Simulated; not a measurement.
Records of electronic-structure calculations.

### Convergence of a linear-scaling basis for random alloy of the wurtzite AlN-BN line, x = 0.2778 (72 atoms)

The cell holds 72 atoms: 10 B, 36 N and 26 Al. Cell: a = 8.915 Å, b = 8.915 Å, c = 9.601 Å, α = 90.0°, β = 90.0°, γ = 120.0°. It derives from AlN (wurtzite AlN-BN) and BN, repeated 3×3×2. wurtzite AlN-BN: 72 atoms, 10 of 36 Al sites given to B at random, cell and internal coordinates interpolated linearly between the end members (Vegard's rule); not relaxed, displaced by a Gaussian of 0.02 A. Lattice constants are starting values near those of PBE.

* method: Kohn-Sham DFT, PBE, PAW (set soft_2), plane waves (and 3 further levels or steps)
* program: unnamed code
* settings of one run: cutoff 420 eV, 1×1×1 k-mesh, fixed occupations, threads 4, repeats 1×1×1, PAW set soft 2
* cost: 13 runs, 21 min in all on 4 threads of Arm Neoverse V1, shared host (the runs of this entry)
* notes: One k-point samples the zone, so gaps and level spacings can miss the band edges. The geometry was built by rule, was displaced at random and isn’t relaxed at this level: its force components are 1.6 eV/Å r.m.s. The host structure and its lattice constant were typed by rule, without a check against the phase diagram.
* free energy per atom: -408.5968 eV/atom
* density: 3.302 g/cm³
* pressure: 10.02 GPa
* r.m.s. force component: 1.576 eV/Å
* spacing of highest filled and lowest empty level: 4.613 eV
* wall time of the 12 DFT runs: 21 min

Against plane waves at 750 eV, the forces differ by 0.27 meV/Å (0.017 %) with support functions medium, and by 0.12 meV/Å in the closest run (support functions high). At 72 atoms the fastest of the runs at a preset level, support functions low, takes 8.9 times the time of plane waves, in 11 SCF cycles against 8.

[Hosts, paths, dates, database ids (printed as entryN), source tags and the programs' standing remarks are cut or masked in the printed files.]
